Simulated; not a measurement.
# In2O (built on the sites of a database entry of Al2O): following an unstable mode, part 2 of 3

Wanted: the energy along a soft mode of In2O (built on the sites of a database entry of Al2O) and the structure at the end.

DFT PBE+D4, scalar-relativistic, plane waves, PAW.

So far, highest frequency on the path or at a solved wavevector (cm⁻¹): step 2 (phonons on a q mesh) 125. Also lowest frequency on the path (cm⁻¹): step 2 -292.

The structure was built from a prototype and need not be the compound's stable phase.

## 4. The mode frozen in, largest atomic shift 0.6 Å

The atoms are moved along the unstable eigenvector, the largest shift by 0.6 Å, with the cell fixed.

File input.yaml:

```yaml
crystal:
  lattice:
    - [0.0, -3.1691648939, -3.1691648939]
    - [0.0, 3.1691648939, -3.1691648939]
    - [6.3383297878, 0.0, 0.0]
  atoms:
    - { symbol: In, position: [0.0010346577, 0.5019023027, 0.75] }
    - { symbol: In, position: [0.4989653423, -0.0019023027, 0.25] }
    - { symbol: In, position: [0.0010346577, 0.5019023027, 0.25] }
    - { symbol: In, position: [0.4989653423, -0.0019023027, 0.75] }
    - { symbol: O, position: [-0.0639639693, 0.1176029778, 0.0] }
    - { symbol: O, position: [0.5639639693, 0.3823970222, 0.5] }
kpoints:
  mp_grid: { grid: [8, 8, 6] }
hamiltonian:
  xc: pbe
  dispersion: d4
scf:
  occupations: { method: methfessel_paxton, width: 0.2 }
output:
  forces: true
  stress: true
  eigenvalues: true
```

Command:

```bash
> dft run input.yaml --threads 8 --pin off --max-ram 14336MiB --backend cpu --events-out ev --progress --plain --runs-dir out
```

Numbers of over 12 decimals in the logs are rounded to 6 here.

What it wrote:

```text
[...]
Crystal: 6 atoms, lattice volume = 127.319 Å³
Basis set: ecut = 420 eV, 2477 PW (Γ), exchange–correlation on 60×60×90 points (8 copies of the dense FFT grid, shifted against one another)
Bands: 39, of which v1, the nominal top of the filled ones, is band 32 counted from 1 (31 counted from 0)
Symmetry: 4 space group operations
[...]
k-points: 136 of 384
[...]
k-point 0: bands = [... 28 lower, 5.9876, 7.3144, 7.6783, 8.4259, 9.3958, 10.5200, 10.6350, 11.1929, ... 3 higher]
  k-point 1: bands = [... 28 lower, 5.9658, 6.7190, 8.1297, 8.7818, 9.0348, 10.6464, 10.7598, 11.2134, ... 3 higher]
  k-point 2: bands = [... 28 lower, 5.9651, 6.2665, 8.1979, 8.5645, 9.9220, 10.7025, 10.8816, 11.3181, ... 3 higher]
  k-point 135: bands = [... 28 lower, 6.9225, 6.9225, 8.1821, 8.1821, 8.7347, 8.7347, 10.3196, 10.3196, ... 3 higher]
[key lines of the parts left out:]
SCF converged after 6 iterations
Free energy (F): -23524.963842 eV
Fermi energy:    8.763764 eV
P = ⅓ Tr σ = -0.7839 GPa (-7.839 kbar)
```

Elapsed: 3.2 s, on 8 threads of Intel Xeon Platinum 8488C (Sapphire Rapids), shared host; peak memory 0.92 GiB; 24 s of CPU time.

This step gave:

```
pressure                         : -0.7839 GPa
energy from the undistorted cell : -180.3 meV/atom
```

The energy, extrapolated to zero smearing, is -180.27 meV/atom against the undistorted cell.

The run ends at a pressure of -0.78 GPa, with forces up to 1.1 eV/Å.

## 5. Energy along the mode, all amplitudes (two of the runs are shown above)

An imaginary frequency means negative curvature, so the energy should fall and then rise again as anharmonic terms take over.

Numbers from this step:

```
depth at the lowest point sampled  : 180.3 meV/atom
largest atomic shift at that point : 0.6 Å
```

Energy from the parent against largest atomic shift:

```csv
largest atomic shift (Å),energy from the parent (meV/atom)
0.000,0
0.040,-1.17
0.080,-4.69
0.140,-14.5
0.220,-35.3
0.320,-70.2
0.450,-122
0.600,-180
```

Displacement at unit largest shift by atom:

```csv
atom,x (Å),y (Å),z (Å),size
In1,0.000,0.005,-0.016,0.017
In2,0.000,-0.005,0.016,0.017
In3,0.000,0.005,-0.016,0.017
In4,0.000,-0.005,0.016,0.017
O5,0.000,0.959,-0.283,1.000
O6,0.000,-0.959,0.283,1.000
```

The lowest of the steps tried is the last one, at 0.6 Å, 180 meV/atom below the parent; the bottom of the well need not coincide with a step.

## 6. Relaxing from the distorted cell

Starting from the lowest point found, all atoms and the cell are let go, so that strain and other modes of the same symmetry can join in.

input.yaml, as its differences from that of step 4:

```diff
@@ -23 +23,6 @@
   eigenvalues: true
+relax:
+  adjacent_minimum: "off"
+  f_tol: 0.002
+  max_steps: 120
+  cell: { stress_tol: 0.03 }
```

What it wrote:

```text
[...]
Crystal: 6 atoms, lattice volume = 127.319 Å³
Basis set: ecut = 420 eV, 2477 PW (Γ), exchange–correlation on 60×60×90 points (8 copies of the dense FFT grid, shifted against one another)
Bands: 39, of which v1, the nominal top of the filled ones, is band 32 counted from 1 (31 counted from 0)
Symmetry: 4 space group operations
[...]
k-points: 136 of 384
[...]
SCF iter   1: F=—  HF=-23524.967770 eV  |F-HF|=—  |Δ(HF+E_count)|=         —  Δρ=4.52e-3  dr2=2.55e-2  ethr=1.77e-3  ⟨swp⟩=6.0  Hψ=20323  notcnv=0
[...]
SCF iter   6: F=-23524.963842 eV  HF=-23524.963842 eV  |F-HF|=2.76e-8  |Δ(HF+E_count)|=   1.46e-6  S|Δr|=    0.00e0  Δρ=6.61e-6  dr2=5.39e-8  ethr=1.56e-10  ⟨swp⟩=7.6  Hψ=27005  notcnv=0
SCF 1 converged in 6 iterations: F = -23524.963842 eV  dr2 = 5.39e-8
[...]
relax step   1: F+E_penalty+E_count = -23524.96384213 eV  Δ(F+E_penalty+E_count) = +0.000e0 eV  max|allowed force component| = 1.064e0 eV/Å  Δτ_max = 0.0000 Å  P = -0.784 GPa  Ω = 127.319 Å³  (6 SCF iters, dr2 threshold 1.00e-7 eV, accepted)
Crystal: 6 atoms, lattice volume = 127.160 Å³
Basis set: ecut = 420 eV, 2485 PW (Γ), exchange–correlation on 60×60×90 points (8 copies of the dense FFT grid, shifted against one another)
[...]
SCF iter   7: F=-23525.391016 eV  HF=-23525.391016 eV  |F-HF|=1.81e-8  |Δ(HF+E_count)|=   3.41e-7  S|Δr|=    0.00e0  Δρ=8.38e-6  dr2=9.05e-8  ethr=9.37e-10  ⟨swp⟩=7.9  Hψ=21462  notcnv=0
SCF 2 converged in 7 iterations: F = -23525.391016 eV  dr2 = 9.05e-8
relax step   2: F+E_penalty+E_count = -23525.39101555 eV  Δ(F+E_penalty+E_count) = -4.272e-1 eV  max|allowed force component| = 8.630e-1 eV/Å  Δτ_max = 0.1949 Å  P = -1.418 GPa  Ω = 127.160 Å³  energy of the carried Pulay correction = +2.251e-4 eV  (7 SCF iters, dr2 threshold 6.00e-7 eV, accepted)
Crystal: 6 atoms, lattice volume = 123.957 Å³
Basis set: ecut = 420 eV, 2445 PW (Γ), exchange–correlation on 60×60×90 points (8 copies of the dense FFT grid, shifted against one another)
[...]
SCF iter   7: F=-23525.693954 eV  HF=-23525.693954 eV  |F-HF|=3.04e-8  |Δ(HF+E_count)|=   7.34e-7  S|Δr|=    0.00e0  Δρ=6.39e-6  dr2=7.22e-8  ethr=9.37e-10  ⟨swp⟩=6.4  Hψ=20954  notcnv=0
SCF 3 converged in 7 iterations: F = -23525.693954 eV  dr2 = 7.22e-8
[...]
relax step   3: F+E_penalty+E_count = -23525.69395354 eV  Δ(F+E_penalty+E_count) = -3.029e-1 eV  max|allowed force component| = 4.316e-1 eV/Å  Δτ_max = 0.1952 Å  P = +1.751 GPa  Ω = 123.957 Å³  energy of the carried Pulay correction = +4.823e-3 eV  (7 SCF iters, dr2 threshold 6.00e-7 eV, accepted)
[... from here on, the SCF cycles and remarks between the steps are left out ...]
relax step   4: F+E_penalty+E_count = -23525.89160736 eV  Δ(F+E_penalty+E_count) = -1.977e-1 eV  max|allowed force component| = 3.295e-1 eV/Å  Δτ_max = 0.1946 Å  P = +0.205 GPa  Ω = 128.617 Å³  energy of the carried Pulay correction = -1.828e-3 eV  (7 SCF iters, dr2 threshold 6.00e-7 eV, accepted)
relax step   5: F+E_penalty+E_count = -23526.08137412 eV  Δ(F+E_penalty+E_count) = -1.898e-1 eV  max|allowed force component| = 3.609e-1 eV/Å  Δτ_max = 0.2000 Å  P = +0.002 GPa  Ω = 130.552 Å³  energy of the carried Pulay correction = -4.518e-3 eV  (7 SCF iters, dr2 threshold 6.00e-7 eV, accepted)
relax step   6: F+E_penalty+E_count = -23526.26525311 eV  Δ(F+E_penalty+E_count) = -1.839e-1 eV  max|allowed force component| = 1.442e-1 eV/Å  Δτ_max = 0.1973 Å  P = -0.407 GPa  Ω = 131.665 Å³  energy of the carried Pulay correction = -6.049e-3 eV  (7 SCF iters, dr2 threshold 6.00e-7 eV, accepted)
relax step   7: F+E_penalty+E_count = -23526.33796036 eV  Δ(F+E_penalty+E_count) = -7.271e-2 eV  max|allowed force component| = 6.164e-2 eV/Å  Δτ_max = 0.1033 Å  P = -0.352 GPa  Ω = 133.849 Å³  energy of the carried Pulay correction = -9.012e-3 eV  (7 SCF iters, dr2 threshold 6.00e-7 eV, accepted)
relax step   8: F+E_penalty+E_count = -23526.34963088 eV  Δ(F+E_penalty+E_count) = -1.167e-2 eV  max|allowed force component| = 5.744e-2 eV/Å  Δτ_max = 0.0342 Å  P = +0.137 GPa  Ω = 133.829 Å³  energy of the carried Pulay correction = -8.985e-3 eV  (6 SCF iters, dr2 threshold 6.00e-7 eV, accepted)
relax step   9: F+E_penalty+E_count = -23526.35246759 eV  Δ(F+E_penalty+E_count) = -2.837e-3 eV  max|allowed force component| = 1.030e-2 eV/Å  Δτ_max = 0.0084 Å  P = +0.013 GPa  Ω = 133.684 Å³  energy of the carried Pulay correction = -8.789e-3 eV  (5 SCF iters, dr2 threshold 6.00e-7 eV, accepted)
relax step  10: F+E_penalty+E_count = -23526.35205234 eV  Δ(F+E_penalty+E_count) = +4.153e-4 eV  max|allowed force component| = 2.891e-3 eV/Å  Δτ_max = 0.0040 Å  P = -0.043 GPa  Ω = 134.020 Å³  energy of the carried Pulay correction = -9.242e-3 eV  (5 SCF iters, dr2 threshold 6.63e-9 eV, accepted)
relax step  11: F+E_penalty+E_count = -23526.35224955 eV  Δ(F+E_penalty+E_count) = -1.972e-4 eV  max|allowed force component| = 2.630e-4 eV/Å  Δτ_max = 0.0008 Å  P = -0.004 GPa  Ω = 133.889 Å³  energy of the carried Pulay correction = -9.066e-3 eV  (4 SCF iters, dr2 threshold 9.45e-9 eV, accepted)
relax step  12: F+E_penalty+E_count = -23526.40336632 eV  Δ(F+E_penalty+E_count) = -5.112e-2 eV  max|allowed force component| = 2.750e-3 eV/Å  Δτ_max = 0.0000 Å  P = +0.445 GPa  Ω = 133.889 Å³  stress off target by 1.13e0 GPa  SCF on the basis re-selected at this cell (its energy is not comparable with the rows above)  (7 SCF iters)
relax step  13: F+E_penalty+E_count = -23526.42957948 eV  Δ(F+E_penalty+E_count) = -2.621e-2 eV  max|allowed force component| = 8.291e-3 eV/Å  Δτ_max = 0.0494 Å  P = +0.323 GPa  Ω = 136.955 Å³  energy of the carried Pulay correction = -4.708e-3 eV  (6 SCF iters, dr2 threshold 6.00e-7 eV, accepted)
relax step  14: F+E_penalty+E_count = -23526.44487594 eV  Δ(F+E_penalty+E_count) = -1.530e-2 eV  max|allowed force component| = 8.156e-2 eV/Å  Δτ_max = 0.0581 Å  P = +0.315 GPa  Ω = 140.582 Å³  energy of the carried Pulay correction = -1.131e-2 eV  (5 SCF iters, dr2 threshold 6.00e-7 eV, accepted)
relax step  15: F+E_penalty+E_count = -23526.44742094 eV  Δ(F+E_penalty+E_count) = -2.545e-3 eV  max|allowed force component| = 7.419e-3 eV/Å  Δτ_max = 0.0295 Å  P = -0.100 GPa  Ω = 142.804 Å³  energy of the carried Pulay correction = -1.594e-2 eV  (6 SCF iters, dr2 threshold 6.00e-7 eV, accepted)
relax step  16: F+E_penalty+E_count = -23526.44797572 eV  Δ(F+E_penalty+E_count) = -5.548e-4 eV  max|allowed force component| = 2.621e-3 eV/Å  Δτ_max = 0.0023 Å  P = -0.034 GPa  Ω = 142.661 Å³  energy of the carried Pulay correction = -1.561e-2 eV  (5 SCF iters, dr2 threshold 7.68e-8 eV, accepted)
relax step  17: F+E_penalty+E_count = -23526.44847853 eV  Δ(F+E_penalty+E_count) = -5.028e-4 eV  max|allowed force component| = 2.952e-3 eV/Å  Δτ_max = 0.0005 Å  P = +0.009 GPa  Ω = 142.450 Å³  energy of the carried Pulay correction = -1.513e-2 eV  (5 SCF iters, dr2 threshold 1.51e-8 eV, accepted)
relax step  18: F+E_penalty+E_count = -23526.44833088 eV  Δ(F+E_penalty+E_count) = +1.477e-4 eV  max|allowed force component| = 7.049e-4 eV/Å  Δτ_max = 0.0010 Å  P = +0.002 GPa  Ω = 142.520 Å³  energy of the carried Pulay correction = -1.529e-2 eV  (5 SCF iters, dr2 threshold 5.45e-10 eV, accepted)
relax step  19: F+E_penalty+E_count = -23526.48861366 eV  Δ(F+E_penalty+E_count) = -4.028e-2 eV  max|allowed force component| = 1.882e-3 eV/Å  Δτ_max = 0.0000 Å  P = +0.200 GPa  Ω = 142.520 Å³  stress off target by 6.97e-1 GPa  SCF on the basis re-selected at this cell (its energy is not comparable with the rows above)  (7 SCF iters)
relax step  20: F+E_penalty+E_count = -23526.50235779 eV  Δ(F+E_penalty+E_count) = -1.374e-2 eV  max|allowed force component| = 2.204e-2 eV/Å  Δτ_max = 0.0436 Å  P = +0.166 GPa  Ω = 144.714 Å³  energy of the carried Pulay correction = -2.953e-3 eV  (6 SCF iters, dr2 threshold 6.00e-7 eV, accepted)
relax step  21: F+E_penalty+E_count = -23526.50221427 eV  Δ(F+E_penalty+E_count) = +1.435e-4 eV  max|allowed force component| = 1.438e-2 eV/Å  Δτ_max = 0.0125 Å  P = +0.015 GPa  Ω = 145.826 Å³  energy of the carried Pulay correction = -4.637e-3 eV  (6 SCF iters, dr2 threshold 4.58e-7 eV, accepted)
relax step  22: F+E_penalty+E_count = -23526.50248509 eV  Δ(F+E_penalty+E_count) = -2.708e-4 eV  max|allowed force component| = 6.419e-4 eV/Å  Δτ_max = 0.0015 Å  P = -0.004 GPa  Ω = 145.825 Å³  energy of the carried Pulay correction = -4.651e-3 eV  (5 SCF iters, dr2 threshold 5.34e-8 eV, accepted)
relax step  23: F+E_penalty+E_count = -23526.50255314 eV  Δ(F+E_penalty+E_count) = -6.805e-5 eV  max|allowed force component| = 1.389e-3 eV/Å  Δτ_max = 0.0010 Å  P = -0.004 GPa  Ω = 145.782 Å³  energy of the carried Pulay correction = -4.588e-3 eV  (6 SCF iters, accepted)
relax step  24: F+E_penalty+E_count = -23526.51068613 eV  Δ(F+E_penalty+E_count) = -8.133e-3 eV  max|allowed force component| = 2.881e-3 eV/Å  Δτ_max = 0.0000 Å  P = +0.019 GPa  Ω = 145.782 Å³  stress off target by 1.40e-1 GPa  SCF on the basis re-selected at this cell (its energy is not comparable with the rows above)  (7 SCF iters)
relax step  25: F+E_penalty+E_count = -23526.51101148 eV  Δ(F+E_penalty+E_count) = -3.253e-4 eV  max|allowed force component| = 3.254e-4 eV/Å  Δτ_max = 0.0082 Å  P = +0.012 GPa  Ω = 146.182 Å³  energy of the carried Pulay correction = -4.847e-4 eV  (5 SCF iters, dr2 threshold 4.93e-8 eV, accepted)
relax step  26: F+E_penalty+E_count = -23526.51077030 eV  Δ(F+E_penalty+E_count) = +2.412e-4 eV  max|allowed force component| = 2.730e-3 eV/Å  Δτ_max = 0.0026 Å  P = -0.006 GPa  Ω = 146.401 Å³  energy of the carried Pulay correction = -7.758e-4 eV  (6 SCF iters, dr2 threshold 5.03e-9 eV, accepted)
relax step  27: F+E_penalty+E_count = -23526.51084201 eV  Δ(F+E_penalty+E_count) = -7.171e-5 eV  max|allowed force component| = 2.806e-5 eV/Å  Δτ_max = 0.0002 Å  P = -0.001 GPa  Ω = 146.354 Å³  energy of the carried Pulay correction = -7.082e-4 eV  (5 SCF iters, dr2 threshold 4.66e-10 eV, accepted)
[...]
SCF iter   6: F=-23526.511728 eV  HF=-23526.511728 eV  |F-HF|=0.00e0  |Δ(HF+E_count)|=  6.18e-11  S|Δr|=    0.00e0  Δρ=6.24e-8  dr2=3.76e-12  ethr=1.00e-12  ⟨swp⟩=5.3  Hψ=26752  notcnv=0
SCF 28 converged in 6 iterations: F = -23526.511728 eV  dr2 = 3.76e-12
relax step  28: F+E_penalty+E_count = -23526.51172846 eV  Δ(F+E_penalty+E_count) = -8.865e-4 eV  max|allowed force component| = 4.059e-4 eV/Å  Δτ_max = 0.0000 Å  P = -0.001 GPa  Ω = 146.354 Å³  stress off target by 1.91e-2 GPa  SCF on the basis re-selected at this cell (its energy is not comparable with the rows above)  (6 SCF iters)
[...]
SCF converged after 6 iterations
[...]
Free energy (F): -23526.511728 eV
[...]
Internal energy: -23526.514106 eV  (E = F + TS)
E sigma→0 (E₀):  -23526.512323 eV
Entropy (-TS):   0.002377 eV (0.396 meV/atom)
Fermi energy:    7.222477 eV
Step filling:    the computed levels leave a gap of 0.0170 eV = 0.1 smearing widths at the electron count; against every level under it full and every level over it empty, smearing changes F+E_penalty+E_count by +1.088 meV and its σ→0 estimate by +0.493 meV
[...]
--- Forces (eV/Å), atoms counted from 1 ---
  atom   1  In     0.00000098    -0.00002125     0.00040595
  atom   2  In     0.00000098     0.00002125    -0.00040595
  atom   3  In    -0.00000098    -0.00002125     0.00040595
  atom   4  In    -0.00000098     0.00002125    -0.00040595
  atom   5  O      0.00000000    -0.00000433    -0.00000387
  atom   6  O      0.00000000     0.00000433     0.00000387
  max |Σ_I F_I| component: 3.39e-21 eV/Å
--- Stress (GPa, compression-positive) ---
       -0.006728       0.000000       0.000000
        0.000000      -0.015111      -0.000013
        0.000000      -0.000013       0.019088
  P = ⅓ Tr σ = -0.0009 GPa (-0.009 kbar)
--- Band table (eV; the first three rows and the last of 136) ---
  k-point 0: bands = [... 28 lower, 4.4609, 5.2320, 5.9552, 6.1099, 7.3745, 8.4095, 8.6126, 11.3064, ... 3 higher]
  k-point 1: bands = [... 28 lower, 4.4227, 4.5010, 6.0699, 7.1139, 7.4730, 8.1426, 8.6450, 11.3910, ... 3 higher]
  k-point 2: bands = [... 28 lower, 4.0559, 4.3202, 6.4033, 7.5508, 7.7532, 8.5276, 8.6798, 11.2751, ... 3 higher]
  k-point 135: bands = [... 28 lower, 4.9337, 4.9337, 6.8224, 6.8224, 7.4140, 7.4140, 8.9473, 8.9473, ... 3 higher]
--- Relaxed structure (24 steps of the walk, 24 accepted, 4 SCFs on fresh bases) ---
  F+E_penalty+E_count = -23526.51172846 eV   max|allowed force component| = 4.059e-4 eV/Å   (the final SCF, on the basis selected at the relaxed cell)
  cell:  # Å, volume = 146.3542 Å³
    - [0.0, -2.758795, -4.217285]
    - [0.0, 2.758801, -4.217291]
    - [6.289585, 0.0, 0.0]
  atoms:
    - { symbol: In, position: [-0.057290, 0.442711, 0.750000] }
    - { symbol: In, position: [0.557290, 0.057289, 0.250000] }
    - { symbol: In, position: [-0.057290, 0.442711, 0.250000] }
    - { symbol: In, position: [0.557290, 0.057289, 0.750000] }
    - { symbol: O, position: [-0.250001, 0.250000, 3.649170541879551e-19] }
    - { symbol: O, position: [0.750001, 0.250000, 0.500000] }
```

It took 1.9 min on 8 threads; peak memory 1.1 GiB.

The steps of the relaxation (22 of 28):

```csv
step,energy less that of the first step (eV),largest force component (eV/Å),pressure (GPa),volume (Å³)
1,0.0000,1.0645,-0.78,127.32
2,-0.4272,0.8630,-1.42,127.16
4,-0.9278,0.3295,0.21,128.62
5,-1.1175,0.3609,0.00,130.55
6,-1.3014,0.1442,-0.41,131.67
7,-1.3741,0.0616,-0.35,133.85
9,-1.3886,0.0103,0.01,133.68
10,-1.3882,0.0029,-0.04,134.02
11,-1.3884,0.0003,0.00,133.89
13,-1.4657,0.0083,0.32,136.95
14,-1.4810,0.0816,0.32,140.58
15,-1.4836,0.0074,-0.10,142.80
16,-1.4841,0.0026,-0.03,142.66
18,-1.4845,0.0007,0.00,142.52
19*,-1.5248,0.0019,0.20,142.52
20,-1.5385,0.0220,0.17,144.71
22,-1.5386,0.0006,0.00,145.82
23,-1.5387,0.0014,0.00,145.78
24*,-1.5468,0.0029,0.02,145.78
25,-1.5472,0.0003,0.01,146.18
27,-1.5470,0.0000,0.00,146.35
28*,-1.5479,0.0004,0.00,146.35
```

Relaxation steps marked * repeat the geometry before them on a plane-wave basis chosen anew for their cell, so energy and pressure can jump there. Other such steps can lie between the rows shown.

Forces are held to the 4 operations that the run works with; a distortion that breaks them can't arise in this run.

```csv
cell as run,before,after,change
a (Å),4.482,5.039,+12.4 %
b (Å),4.482,5.039,+12.4 %
c (Å),6.338,6.290,-0.8 %
γ (°),90.00,66.38,-26.2 %
volume (Å³/atom),21.22,24.39,+15.0 %
```

The atoms that moved most (Å, as changes of fractional coordinates times the final cell):

```csv
atom,dx,dy,dz,length
O6,0.000,-0.878,-0.226,0.907
O5,0.000,0.878,0.226,0.907
In3,0.000,-0.002,0.496,0.496
In2,0.000,0.002,-0.496,0.496
In1,0.000,-0.002,0.496,0.496
In4,0.000,0.002,-0.496,0.496
```

The relaxed structure:

```cif
data_structure
_symmetry_space_group_name_H-M 'P 1'
_symmetry_Int_Tables_number 1
_cell_length_a 5.0395
_cell_length_b 5.0395
_cell_length_c 6.2896
_cell_angle_alpha 90.000
_cell_angle_beta 90.000
_cell_angle_gamma 66.383
_cell_volume 146.35
loop_
_atom_site_label
_atom_site_type_symbol
_atom_site_fract_x
_atom_site_fract_y
_atom_site_fract_z
_atom_site_occupancy
In1 In 0.94271 0.44271 0.75000 1
In2 In 0.55729 0.05729 0.25000 1
In3 In 0.94271 0.44271 0.25000 1
In4 In 0.55729 0.05729 0.75000 1
O5 O 0.75000 0.25000 0.00000 1
O6 O 0.75000 0.25000 0.50000 1
```

Numbers from this step:

- pressure: -9.17e-4 GPa
- volume per atom: 24.39 Å³

The distorted start has space group P2_1/m; the relaxation ends in Cmmm.

[end of part 2 of 3]

[Logs are printed without paths, hosts, clocks, repeated set-up lines and the standing remarks that a program may print on its own settings, such as how far it seeks lower states.]

[Hosts, paths, dates, database ids (printed as entryN), source tags and the programs' standing remarks are cut or masked in the printed files.]
